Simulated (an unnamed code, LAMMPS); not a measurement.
**A faulty run on Li+ BF4- in dimethyl sulfoxide at 350 K (142 atoms)**

Program: the unnamed code. The cell: 26 C, 13 S, 13 O, 78 H, 2 B, 8 F and 2 Li.

input.yaml

```yaml
crystal:
  lattice:
    - [11.94921, 0.0, 0.0]
    - [0.0, 11.94921, 0.0]
    - [0.0, 0.0, 11.94921]
  atoms:
    - { symbol: C, position: [0.76833, 0.22517, 0.14248] }
    - { symbol: S, position: [0.7704, 0.25907, 0.99745] }
    - { symbol: C, position: [0.65765, 0.16531, 0.96212] }
    - { symbol: O, position: [0.87829, 0.21214, 0.94471] }
    - { symbol: H, position: [0.69278, 0.2586, 0.18025] }
    - { symbol: H, position: [0.77301, 0.13565, 0.15314] }
    - { symbol: H, position: [0.84876, 0.25447, 0.1872] }
    - { symbol: H, position: [0.58629, 0.17912, 0.01868] }
    - { symbol: H, position: [0.69608, 0.08107, 0.96564] }
    - { symbol: H, position: [0.63172, 0.18706, 0.88257] }
    - { symbol: C, position: [0.14387, 0.42679, 0.46745] }
    - { symbol: S, position: [0.18883, 0.36574, 0.59986] }
    - { symbol: C, position: [0.10161, 0.24377, 0.58741] }
    - { symbol: O, position: [0.13555, 0.42885, 0.6968] }
    - { symbol: H, position: [0.18621, 0.51091, 0.46506] }
    - { symbol: H, position: [0.16527, 0.37845, 0.3957] }
    - { symbol: H, position: [0.05196, 0.4426, 0.47329] }
    - { symbol: H, position: [0.01501, 0.26656, 0.55585] }
    [... 118 atom lines left out ...]
    - { symbol: F, position: [0.22994, 0.77882, 0.18188] }
    - { symbol: F, position: [0.3342, 0.61987, 0.13679] }
    - { symbol: F, position: [0.26162, 0.6344, 0.30473] }
    - { symbol: F, position: [0.39882, 0.76202, 0.26476] }
    - { symbol: Li, position: [0.40479, 0.46333, 0.09535] }
    - { symbol: Li, position: [0.77584, 0.71415, 0.85594] }
kpoints:
  mp_grid: { grid: [1, 1, 1] }
hamiltonian:
  xc: pbe
  dispersion: d4
scf:
  occupations: { method: fixed }
  max_iter: 3
output:
  forces: true
```

Command:

```console
> dft run input.yaml --threads 8 --pin off --max-ram 15872MiB --backend cpu --events-out ev --progress --plain --runs-dir out
```

Numbers of over 12 decimals in the logs are rounded to 6 here.

Output:

```text
Engine: dft, x86_64-unknown-linux-gnu
Pseudopotentials: kind: paw
Pseudopotential: C, paw, valence charge 4, recommended cutoff 420 eV (normal), C.paw
Pseudopotential: S, paw, valence charge 6, recommended cutoff 420 eV (normal), S.paw
Pseudopotential: O, paw, valence charge 6, recommended cutoff 420 eV (normal), O.paw
Pseudopotential: H, paw, valence charge 1, recommended cutoff 420 eV (normal), H.paw
Pseudopotential: B, paw, valence charge 3, recommended cutoff 420 eV (normal), B.paw
Pseudopotential: F, paw, valence charge 7, recommended cutoff 420 eV (normal), F.paw
Pseudopotential: Li, paw, valence charge 3, recommended cutoff 420 eV (normal), Li.paw
[... 5 lines on functional and potentials left out ...]
Crystal: 142 atoms, lattice volume = 1706.151 Å³
Basis set: ecut = 420 eV, 33371 PW (Γ), exchange–correlation on 160×160×160 points (8 copies of the dense FFT grid, shifted against one another)
Bands: 345, of which v1, the nominal top of the filled ones, is band 203 counted from 1 (202 counted from 0)
Symmetry: 1 space group operations
Space group: P1 (ITA 1), of the structure as read, at distance tolerance 1.2e-4 Å
k-points: 1
[... 15 lines on functional and potentials left out ...]
Initial density: superposition of atomic densities (neutral atoms: chi_scale 0, normalization atom), corrected by the library's trained network
Initial wavefunctions: pseudopotential atomic-orbital guess
Functional: x = pbe(κ = 0.804, μ = 0.219515), c = pbe(β = 0.066725)
SCF iter   1: F=—  HF=-34071.956667 eV  |F-HF|=—  |Δ(HF+E_count)|=         —  Δρ=7.04e-3  dr2=1.24e0  ethr=1.77e-3  ⟨swp⟩=2.0  Hψ=1477  notcnv=0
preconditioner: auto → Resta (q_TF=auto, 2.148 Å⁻¹)  ε∞=2.6  [insulator: Δε(μ)=4.093 eV  Ē_g=13.559 eV  n_scr=256 (ndim 8)  ℏωp=17.1 eV  f_vac=0.227  ε∞_Penn≈2.6]
SCF iter   2: F=—  HF=-34071.705942 eV  |F-HF|=—  |Δ(HF+E_count)|=   2.51e-1  Δρ=4.48e-3  dr2=2.56e-1  ethr=3.06e-4  ⟨swp⟩=1.0  Hψ=760  notcnv=0
SCF iter   3: F=—  HF=-34071.667121 eV  |F-HF|=—  |Δ(HF+E_count)|=   3.88e-2  Δρ=1.55e-3  dr2=6.88e-2  ethr=6.32e-5  ⟨swp⟩=1.0  Hψ=891  notcnv=0
Error: did not converge after 3 iterations: dr2 = 6.88e-2 (threshold 1.00e-6), under the density mixer `msr1`, which `scf.mixing.algorithm: auto` chose by the deck's other keys (type `scf.mixing.algorithm: msr1` to keep it); at k-index 0, counted from 0 in this SCF's own list of k-points, [...]
```

The job ended after 3.9 s (8 threads of AMD EPYC 9B14 (Zen 4), shared host; peak memory 1.9 GiB).

The column dr2 measures how far the density is from self-consistency, as an energy; F and HF (Harris–Foulkes) agree once it is small.

Q: Name the fault and the fix.

Too few SCF iterations: scf.max_iter = 3.

The fix is to allow more cycles.

The run ended unconverged.

[Logs are printed without paths, hosts, clocks, repeated set-up lines and the standing remarks that a program may print on its own settings, such as how far it seeks lower states.]

[Hosts, paths, dates, database ids (printed as entryN), source tags and the programs' standing remarks are cut or masked in the printed files.]
